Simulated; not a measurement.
## MoSe2, the end x = 1 of the monolayer 2H MoS2-MoSe2 line (75 atoms): geometry optimisation

How does MoSe2, the end x = 1 of the monolayer 2H MoS2-MoSe2 line (75 atoms) relax, and what do bonds, charges and levels look like afterwards?

Program: an electronic-structure code. Level of theory: Kohn-Sham DFT, PBE, PAW (set soft_2, large core), plane waves. Results are calculated unless marked as measured.

## (1) The structure

The cell holds 75 atoms: 25 Mo and 50 Se. Its edges and angles: a = 16.600 Å, b = 16.600 Å, c = 18.500 Å, α = 90.0°, β = 90.0°, γ = 120.0°. It derives from MoSe2. Monolayer 2H MoS2-MoSe2: 75 atoms, 50 of 50 S sites given to Se at random, cell and internal coordinates interpolated linearly between the end members (Vegard's rule); not relaxed, displaced by a Gaussian of 0.02 Å. Lattice constants are starting values near those of PBE. Vacuum lies along c.

Before any run, some limits are plain. The host structure and its lattice constant were typed by rule, without a check against the phase diagram. Only the Γ point is sampled in the main run, in a cell whose shortest periodic width is 14 Å.

## (2) Single point at the start

A single point comes first, to see the forces before anything moves.

Input file input.yaml:

```yaml
crystal:
  lattice:
    - [16.6, 0.0, 0.0]
    - [-8.3, 14.37602, 0.0]
    - [0.0, 0.0, 18.5]
  atoms:
    - { symbol: Mo, position: [0.00153, 0.99915, 0.49943] }
    - { symbol: Se, position: [0.13264, 0.06787, 0.58778] }
    - { symbol: Se, position: [0.13491, 0.06561, 0.41007] }
    - { symbol: Mo, position: [0.00072, 0.20203, 0.49777] }
    - { symbol: Se, position: [0.13268, 0.26613, 0.5915] }
    - { symbol: Se, position: [0.13189, 0.26643, 0.40878] }
    - { symbol: Mo, position: [0.00046, 0.40081, 0.49881] }
    - { symbol: Se, position: [0.13534, 0.46792, 0.59081] }
    - { symbol: Se, position: [0.13394, 0.46572, 0.4096] }
    - { symbol: Mo, position: [0.99869, 0.59963, 0.50057] }
    - { symbol: Se, position: [0.13222, 0.66611, 0.58953] }
    - { symbol: Se, position: [0.13185, 0.66573, 0.40972] }
    - { symbol: Mo, position: [0.99882, 0.80033, 0.50179] }
    - { symbol: Se, position: [0.13409, 0.8664, 0.58931] }
    - { symbol: Se, position: [0.13361, 0.86902, 0.40978] }
    - { symbol: Mo, position: [0.19937, 0.00027, 0.50227] }
    - { symbol: Se, position: [0.33391, 0.06753, 0.59059] }
    - { symbol: Se, position: [0.33211, 0.06508, 0.40935] }
    - { symbol: Mo, position: [0.20016, 0.20082, 0.50091] }
    - { symbol: Se, position: [0.33465, 0.26706, 0.59123] }
    - { symbol: Se, position: [0.3333, 0.26841, 0.41028] }
    - { symbol: Mo, position: [0.19998, 0.40068, 0.49992] }
    - { symbol: Se, position: [0.33575, 0.46878, 0.59263] }
    - { symbol: Se, position: [0.33065, 0.46466, 0.40918] }
    - { symbol: Mo, position: [0.2008, 0.60122, 0.50034] }
    - { symbol: Se, position: [0.33068, 0.66624, 0.59117] }
    - { symbol: Se, position: [0.33414, 0.66773, 0.40949] }
    - { symbol: Mo, position: [0.19989, 0.80026, 0.50044] }
    - { symbol: Se, position: [0.33366, 0.86683, 0.58955] }
    - { symbol: Se, position: [0.33387, 0.86684, 0.41095] }
    - { symbol: Mo, position: [0.40157, 0.00026, 0.49959] }
    - { symbol: Se, position: [0.53286, 0.06726, 0.59035] }
    - { symbol: Se, position: [0.53295, 0.06673, 0.40906] }
    - { symbol: Mo, position: [0.40053, 0.19938, 0.50132] }
    - { symbol: Se, position: [0.53423, 0.26749, 0.58909] }
    - { symbol: Se, position: [0.53405, 0.2677, 0.4087] }
    - { symbol: Mo, position: [0.3997, 0.40005, 0.49852] }
    - { symbol: Se, position: [0.5343, 0.46784, 0.58934] }
    - { symbol: Se, position: [0.53284, 0.46484, 0.40969] }
    - { symbol: Mo, position: [0.39883, 0.60156, 0.50044] }
    - { symbol: Se, position: [0.53276, 0.66559, 0.59165] }
    - { symbol: Se, position: [0.53441, 0.66408, 0.41107] }
    - { symbol: Mo, position: [0.4022, 0.80047, 0.4987] }
    - { symbol: Se, position: [0.53425, 0.86641, 0.58962] }
    - { symbol: Se, position: [0.53223, 0.86743, 0.41059] }
    - { symbol: Mo, position: [0.59961, 0.00072, 0.49876] }
    - { symbol: Se, position: [0.73433, 0.06673, 0.59007] }
    - { symbol: Se, position: [0.73382, 0.06788, 0.41054] }
    - { symbol: Mo, position: [0.60073, 0.20019, 0.50008] }
    - { symbol: Se, position: [0.73424, 0.26699, 0.59101] }
    - { symbol: Se, position: [0.73127, 0.26328, 0.41085] }
    - { symbol: Mo, position: [0.60294, 0.40061, 0.49989] }
    - { symbol: Se, position: [0.73309, 0.4665, 0.59029] }
    - { symbol: Se, position: [0.73162, 0.46595, 0.40865] }
    - { symbol: Mo, position: [0.60009, 0.59959, 0.50054] }
    - { symbol: Se, position: [0.73381, 0.66804, 0.5905] }
    - { symbol: Se, position: [0.73465, 0.66403, 0.40903] }
    - { symbol: Mo, position: [0.60284, 0.80352, 0.49973] }
    - { symbol: Se, position: [0.73323, 0.86635, 0.59171] }
    - { symbol: Se, position: [0.73346, 0.86761, 0.40938] }
    - { symbol: Mo, position: [0.79868, 0.00044, 0.50054] }
    - { symbol: Se, position: [0.93481, 0.06651, 0.5896] }
    - { symbol: Se, position: [0.93418, 0.067, 0.41003] }
    - { symbol: Mo, position: [0.80072, 0.20161, 0.5004] }
    - { symbol: Se, position: [0.9364, 0.26821, 0.59098] }
    - { symbol: Se, position: [0.93179, 0.2675, 0.41018] }
    - { symbol: Mo, position: [0.8017, 0.40145, 0.49957] }
    - { symbol: Se, position: [0.93393, 0.46588, 0.59238] }
    - { symbol: Se, position: [0.9305, 0.46422, 0.40795] }
    - { symbol: Mo, position: [0.79815, 0.59844, 0.50211] }
    - { symbol: Se, position: [0.93201, 0.6648, 0.59148] }
    - { symbol: Se, position: [0.93177, 0.66495, 0.41068] }
    - { symbol: Mo, position: [0.80045, 0.79939, 0.50152] }
    - { symbol: Se, position: [0.93461, 0.86892, 0.59081] }
    - { symbol: Se, position: [0.93529, 0.86682, 0.40841] }
kpoints:
  mp_grid: { grid: [1, 1, 1] }
hamiltonian:
  xc: pbe
  pseudopotentials: { kind: paw, core: large }
scf:
  occupations: { method: fermi_dirac, width: 0.025 }
output:
  forces: true
```

Started as:

```bash
$ dft run input.yaml --threads 6 --pin off --max-ram 102400MiB --backend cuda --events-out ev --progress --plain --runs-dir out
```

Numbers of over 12 decimals in the logs are rounded to 6 here.

Output:

```text
Engine: dft, x86_64-unknown-linux-gnu
Pseudopotentials: kind: paw
Pseudopotential: Mo, paw, valence charge 14, recommended cutoff 420 eV (normal), Mo.paw
Pseudopotential: Se, paw, valence charge 6, recommended cutoff 420 eV (normal), Se.paw#standard-large-core
Functional definition: PBE
  parameter kappa = 0.804
  parameter beta = 0.066725
  exchange = pbe_x(kappa = kappa, mu = beta*pi^2/3)
  correlation = pbe_c(beta = beta)
device memory: the entry about to start is reckoned to put 7.2 GiB on a device that reports 78.6 GiB free
GPU FFT provider: cuFFT
GPU libraries: cuBLAS 13.8.2, cuFFT 12.4.0, cuSOLVER 12.3.4
Crystal: 75 atoms, lattice volume = 4414.876 Å³
Basis set: ecut = 420 eV, 86359 PW (Γ), exchange–correlation on 240×240×250 points (8 copies of the dense FFT grid, shifted against one another)
Bands: 400, of which v1, the nominal top of the filled ones, is band 325 counted from 1 (324 counted from 0)
Symmetry: 1 space group operations
Space group: P1 (ITA 1), of the structure as read, at distance tolerance 1.6e-4 Å
k-points: 1
Non-local potential: Mo, projectors of the file, l = 0: 3, l = 1: 2, l = 2: 2, l = 3: 1
Non-local potential: Se, projectors of the file, l = 0: 2, l = 1: 2, l = 2: 2
PAW form: soft (Blöchl's): semilocal exchange-correlation on the pseudo side does not see the compensation charge
PAW one-centre angular grid: Mo, 590 points (default); XC on 64 Gauss nodes
PAW one-centre angular grid: Se, 110 points (default); XC on 64 Gauss nodes
Initial density: superposition of atomic densities (neutral atoms: chi_scale 0, normalization atom)
Initial wavefunctions: pseudopotential atomic-orbital guess
GPU buffer pool allocated for 1800000 grid points (all kernels)
GPU transforms: local potential and band sums: pruned to the plane-wave sphere, on 120×120×125
Functional: x = pbe(κ = 0.804, μ = 0.219515), c = pbe(β = 0.066725)
SCF iter   1: F=—  HF=-252888.111651 eV  |F-HF|=—  |Δ(HF+E_count)|=         —  Δρ=4.21e-2  dr2=1.18e2  ethr=3.10e-3  ⟨swp⟩=10.0  Hψ=2140  notcnv=0
preconditioner: auto → Resta (q_TF=auto, 1.983 Å⁻¹)  ε∞=3.2  [insulator: Δε(μ)=1.816 eV  Ē_g=7.905 eV  σ=0.025 eV  W_gap=1.00  n_scr=562 (ndim 8)  ℏωp=11.9 eV  f_vac=0.604  D(μ)=0.00/eV (n_scr^D=0)  ε∞_Penn≈3.2  vacuum switching on, ρ_ref=4.5e-3 e/Å³]
SCF iter   2: F=—  HF=-252876.351823 eV  |F-HF|=—  |Δ(HF+E_count)|=    1.18e1  Δρ=2.77e-2  dr2=1.20e2  ethr=3.10e-3  ⟨swp⟩=4.0  Hψ=870  notcnv=0  defer=66
SCF iter   3: F=—  HF=-252863.416025 eV  |F-HF|=—  |Δ(HF+E_count)|=    1.29e1  Δρ=1.21e-2  dr2=6.72e0  ethr=3.10e-3  ⟨swp⟩=4.0  Hψ=728  notcnv=0  defer=55
SCF iter   4: F=—  HF=-252862.105142 eV  |F-HF|=—  |Δ(HF+E_count)|=    1.31e0  Δρ=5.28e-3  dr2=3.77e0  ethr=1.03e-3  ⟨swp⟩=5.0  Hψ=1084  notcnv=0  defer=41
automatic band count: iteration 4 solves 382 bands in place of 400: the levels show a gap, and the empty bands left out lie too high to hold charge; the band table lists the bands solved (type scf.n_extra_bands for more)
SCF iter   5: F=—  HF=-252861.852484 eV  |F-HF|=—  |Δ(HF+E_count)|=   2.53e-1  Δρ=2.84e-3  dr2=8.87e-1  ethr=5.79e-4  ⟨swp⟩=5.0  Hψ=1009  notcnv=0  defer=31
automatic band count: iteration 5 solves 380 bands in place of 382: the levels show a gap, and the empty bands left out lie too high to hold charge; the band table lists the bands solved (type scf.n_extra_bands for more)
SCF iter   6: F=—  HF=-252861.755712 eV  |F-HF|=—  |Δ(HF+E_count)|=   9.68e-2  Δρ=8.49e-4  dr2=7.29e-2  ethr=1.36e-4  ⟨swp⟩=4.0  Hψ=585  notcnv=0  defer=31
SCF iter   7: F=—  HF=-252861.762749 eV  |F-HF|=—  |Δ(HF+E_count)|=   7.04e-3  Δρ=6.46e-4  dr2=5.00e-2  ethr=1.12e-5  ⟨swp⟩=4.0  Hψ=644  notcnv=0  defer=31
SCF iter   8: F=—  HF=-252861.759074 eV  |F-HF|=—  |Δ(HF+E_count)|=   3.68e-3  Δρ=2.85e-4  dr2=7.46e-3  ethr=7.70e-6  ⟨swp⟩=3.0  Hψ=632  notcnv=0  defer=31
SCF iter   9: F=—  HF=-252861.759613 eV  |F-HF|=—  |Δ(HF+E_count)|=   5.38e-4  Δρ=1.80e-4  dr2=3.36e-3  ethr=1.15e-6  ⟨swp⟩=4.0  Hψ=842  notcnv=0  defer=31
SCF iter  10: F=—  HF=-252861.758703 eV  |F-HF|=—  |Δ(HF+E_count)|=   9.09e-4  Δρ=9.20e-5  dr2=1.06e-3  ethr=5.17e-7  ⟨swp⟩=2.0  Hψ=487  notcnv=0  defer=31
SCF iter  11: F=—  HF=-252861.759037 eV  |F-HF|=—  |Δ(HF+E_count)|=   3.34e-4  Δρ=4.69e-5  dr2=2.35e-4  ethr=1.63e-7  ⟨swp⟩=2.0  Hψ=523  notcnv=0  defer=31
SCF iter  12: F=—  HF=-252861.758642 eV  |F-HF|=—  |Δ(HF+E_count)|=   3.95e-4  Δρ=1.67e-5  dr2=1.94e-5  ethr=3.61e-8  ⟨swp⟩=3.0  Hψ=466  notcnv=0  defer=31
SCF iter  13: F=—  HF=-252861.755851 eV  |F-HF|=—  |Δ(HF+E_count)|=   2.79e-3  Δρ=1.16e-5  dr2=1.04e-5  ethr=2.99e-9  ⟨swp⟩=3.0  Hψ=604  notcnv=0  defer=31
SCF iter  14: F=—  HF=-252861.755852 eV  |F-HF|=—  |Δ(HF+E_count)|=   1.00e-6  Δρ=5.86e-6  dr2=3.63e-6  ethr=1.60e-9  ⟨swp⟩=2.0  Hψ=524  notcnv=0  defer=31
SCF iter  15: F=—  HF=-252861.755852 eV  |F-HF|=—  |Δ(HF+E_count)|=   4.74e-8  Δρ=3.53e-6  dr2=6.21e-7  ethr=5.58e-10  ⟨swp⟩=3.0  Hψ=458  notcnv=0  defer=31
SCF iter  16: F=—  HF=-252861.755852 eV  |F-HF|=—  |Δ(HF+E_count)|=   5.79e-8  Δρ=2.46e-6  dr2=6.62e-7  ethr=9.56e-11  ⟨swp⟩=3.0  Hψ=632  notcnv=0  defer=31
SCF iter  17: F=—  HF=-252861.755852 eV  |F-HF|=—  |Δ(HF+E_count)|=   1.36e-8  Δρ=1.61e-6  dr2=3.10e-7  ethr=9.56e-11  ⟨swp⟩=2.0  Hψ=507  notcnv=0  defer=31
SCF iter  18: F=—  HF=-252861.755852 eV  |F-HF|=—  |Δ(HF+E_count)|=   1.21e-8  Δρ=9.67e-7  dr2=1.12e-7  ethr=4.77e-11  ⟨swp⟩=2.0  Hψ=358  notcnv=0  defer=31
SCF iter  19: F=-252861.755852 eV  HF=-252861.755852 eV  |F-HF|=3.72e-8  |Δ(HF+E_count)|=   3.03e-9  Δρ=5.31e-7  dr2=4.09e-8  ethr=1.54e-11  ⟨swp⟩=4.0  Hψ=1122  notcnv=0
SCF 1 converged in 19 iterations: F = -252861.755852 eV  dr2 = 4.09e-8
  greatest PAW one-centre occupation: 0.998 electrons in one spin orbital (limit 2), on the Mo atom at site 15 (counted from 0), in its partial waves of l = 0
SCF converged after 19 iterations
Free energy (F): -252861.755852 eV
Harris-Foulkes:  -252861.755852 eV  (|F-HF|=3.72e-8)
Internal energy: -252861.755852 eV  (E = F + TS)
E sigma→0 (E₀):  -252861.755852 eV
Fermi energy:    0.726957 eV
--- Per-component energies (eV) ---
  E_band       = -10490.924069
  E_kinetic    = 16066.095012
  E_local      = -323600.979279  (includes V_loc(G=0)·N_el)
  E_nonlocal   = 6253.683084
  E_hartree    = 152315.909002
  E_xc         = -14107.649791
  E_vxc        = -9808.073869  (∫ρ·V_xc dr)
  E_paw        = -190265.162843  (= ΣΔE_a)
  E_vpaw       = -4033.491148  (= ΣTr[D̂ρ^β])
  E_aug_tail   = 0.001260  (compensation charges beyond the density's cutoff)
  E_ewald      = 100476.347702
  E_smearing   = -0.000000  (= −TS)
  E_closure    = 0.000000  (closes the sum)
  Σ components = -252861.755852   (vs F -252861.755852, Δ=0.00e0)
--- Forces (eV/Å), atoms counted from 1 ---
  atom   1  Mo    -0.54431586     0.11288448    -0.30273625
  atom   2  Se     0.12093909    -0.03365894     0.90724972
  atom   3  Se    -0.13700135     0.30175852    -0.01783426
  atom   4  Mo     0.08044775    -0.35931722     0.91543512
  atom   5  Se    -0.06578325     0.18995418    -0.37530543
  atom   6  Se     0.31374691     0.15026333     0.07964785
  atom   7  Mo    -0.03905488     0.10726347     0.60546132
  atom   8  Se    -0.23272794    -0.08175943    -0.23454068
  atom   9  Se    -0.15478480     0.31019135    -0.02057989
  atom  10  Mo     0.20860252    -0.48030615    -0.20999281
  atom  11  Se     0.02620388     0.10232840     0.18003821
  atom  12  Se     0.00272335     0.14356014     0.12198364
  atom  13  Mo     0.35251119    -0.23242853    -0.63175390
  atom  14  Se    -0.18444919    -0.03603856     0.55295493
[...]
atom  74  Se    -0.04507036    -0.21621340     0.17720967
  atom  75  Se    -0.27528865    -0.19976751     0.38613442
  max |Σ_I F_I| component: 4.62e-5 eV/Å
```

It took 6.4 s on 1 × NVIDIA H100 80GB HBM3 with 6 threads of AMD EPYC 7R13 (Zen 3), shared host; peak memory 1.7 GiB.

The column dr2 measures how far the density is from self-consistency, as an energy; F and HF (Harris–Foulkes) agree once it is small.

That memory is the host's; the program planned up to 7.2 GiB on the GPU.

The program notes that potentials were chosen by core size.

Read from the output:

```yaml
free_energy: -252861.7559 eV
free_energy_per_atom: -3371.4901 eV/atom
scf_cycles: 19
r_m_s_force_component: 0.3206 eV/Å
longest_force: 1.115 eV/Å
fermi_energy: 0.727 eV
```

The r.m.s. force component of 0.32 eV/Å sets the starting point.

Length of the force by element:

```
element  coordination  atoms  mean length of the force (eV/Å)  spread  least   most
     Mo           all     25                            0.719   0.213  0.313   1.11
     Se           all     50                            0.392   0.167  0.152  0.916
```

## (3) Relaxation

With the cell held, the atoms are moved downhill towards a nearby minimum.

input.yaml: that of step 2 with these lines changed.

```diff
@@ -16 +16,4 @@
   forces: true
+relax:
+  f_tol: 0.04
+  max_steps: 150
```

Output:

```text
[...]
GPU FFT provider: cuFFT
GPU libraries: cuBLAS 13.8.2, cuFFT 12.4.0, cuSOLVER 12.3.4
Crystal: 75 atoms, lattice volume = 4414.876 Å³
Basis set: ecut = 420 eV, 86359 PW (Γ), exchange–correlation on 240×240×250 points (8 copies of the dense FFT grid, shifted against one another)
Bands: 400, of which v1, the nominal top of the filled ones, is band 325 counted from 1 (324 counted from 0)
Symmetry: 1 space group operations
[...]
k-points: 1
[...]
GPU buffer pool allocated for 1800000 grid points (all kernels)
[...]
SCF iter   1: F=—  HF=-252888.111745 eV  |F-HF|=—  |Δ(HF+E_count)|=         —  Δρ=4.21e-2  dr2=1.18e2  ethr=3.10e-3  ⟨swp⟩=10.0  Hψ=2140  notcnv=0
[...]
SCF iter  12: F=-252861.755840 eV  HF=-252861.755851 eV  |F-HF|=1.10e-5  |Δ(HF+E_count)|=   1.54e-5  Δρ=1.72e-5  dr2=2.20e-5  ethr=6.15e-9  ⟨swp⟩=3.0  Hψ=1364  notcnv=0
SCF 1 converged in 12 iterations: F = -252861.755840 eV  dr2 = 2.20e-5
[...]
relax step   1: F+E_penalty+E_count = -252861.75584045 eV  Δ(F+E_penalty+E_count) = +0.000e0 eV  max|allowed force component| = 1.089e0 eV/Å  Δτ_max = 0.0000 Å  (12 SCF iters, dr2 threshold 4.00e-5 eV, accepted)
[...]
relax step   2: F+E_penalty+E_count = -252861.48448661 eV  Δ(F+E_penalty+E_count) = +2.714e-1 eV  max|allowed force component| = 1.243e0 eV/Å  Δτ_max = 0.1724 Å  (9 SCF iters, dr2 threshold 7.41e-5 eV, rejected (line search))
[...]
relax step   3: F+E_penalty+E_count = -252862.29796509 eV  Δ(F+E_penalty+E_count) = -5.421e-1 eV  max|allowed force component| = 1.496e-2 eV/Å  Δτ_max = 0.0597 Å  (14 SCF iters, accepted)
SCF converged after 14 iterations
Free energy (F): -252862.297965 eV
[...]
Internal energy: -252862.297965 eV  (E = F + TS)
E sigma→0 (E₀):  -252862.297965 eV
Fermi energy:    0.730854 eV
[...]
--- Forces (eV/Å), atoms counted from 1 ---
  atom   1  Mo    -0.00764491     0.00552618     0.00132898
  atom   2  Se    -0.00059117    -0.00154839     0.00910646
  atom   3  Se     0.00079476     0.00316028     0.00468403
  atom   4  Mo    -0.00837842    -0.00727568     0.00072244
  atom   5  Se    -0.00628433    -0.00111593     0.00093140
  atom   6  Se     0.00610089     0.00093312     0.00528098
  atom   7  Mo    -0.00425406    -0.00799669     0.00407091
  atom   8  Se    -0.00580385     0.00883619    -0.00264050
  atom   9  Se     0.00123995     0.00014465    -0.00373700
  atom  10  Mo     0.00266885    -0.00075098     0.00341190
  atom  11  Se     0.00245511    -0.00713651    -0.00115459
  atom  12  Se     0.00308393    -0.00185203     0.00456368
  atom  13  Mo     0.00447748    -0.00326839     0.00814575
  atom  14  Se    -0.00286668    -0.00410616     0.01056098
[...]
atom  74  Se    -0.00194976     0.00286123    -0.00001719
  atom  75  Se    -0.00484569    -0.00290394    -0.00446370
  max |Σ_I F_I| component: 3.27e-6 eV/Å
--- Relaxed structure (3 steps of the walk, 2 accepted, 0 SCFs on fresh bases) ---
  F+E_penalty+E_count = -252862.29796509 eV   max|allowed force component| = 1.496e-2 eV/Å
  atoms:
    - { symbol: Mo, position: [0.000195678, 1.000086, 0.500101] }
    - { symbol: Se, position: [0.133574, 0.066835, 0.590262] }
    - { symbol: Se, position: [0.133491, 0.066798, 0.409806] }
    - { symbol: Mo, position: [0.000282676, 0.200176, 0.500202] }
[...]
- { symbol: Se, position: [0.933514, 0.866827, 0.409830] }
```

Run time: 11 s. Hardware: 1 × NVIDIA H100 80GB HBM3 with 6 threads; peak memory 1.7 GiB.

That memory is the host's; the program planned up to 7.2 GiB on the GPU.

The steps of the relaxation:

```
step  energy less that of the first step (eV)  largest force component (eV/Å)
   1                                   0.0000                          1.0892
   2                                   0.2714                          1.2433
   3                                  -0.5421                          0.0150
```

Relaxation step 2 was tried and not accepted.

The atoms that moved most (Å):

```
atom      dx      dy      dz  length
Se42  -0.038   0.040  -0.023   0.060
Se57  -0.041   0.039   0.014   0.059
Se69   0.028   0.035   0.036   0.057
Se23  -0.020  -0.027  -0.044   0.055
 Se2   0.024  -0.015   0.046   0.054
 Mo4   0.008  -0.027   0.045   0.053
Se51   0.009   0.049  -0.017   0.052
Mo58  -0.015  -0.049   0.009   0.052
```

The relaxation changed the energy by -7.23 meV/atom, and atoms moved by 0.032 Å r.m.s., 0.06 Å at most.

(Part 1 of 3 ends here.)

[Logs are printed without paths, hosts, clocks, repeated set-up lines and the standing remarks that a program may print on its own settings, such as how far it seeks lower states.]

[Hosts, paths, dates, database ids (printed as entryN), source tags and the programs' standing remarks are cut or masked in the printed files.]
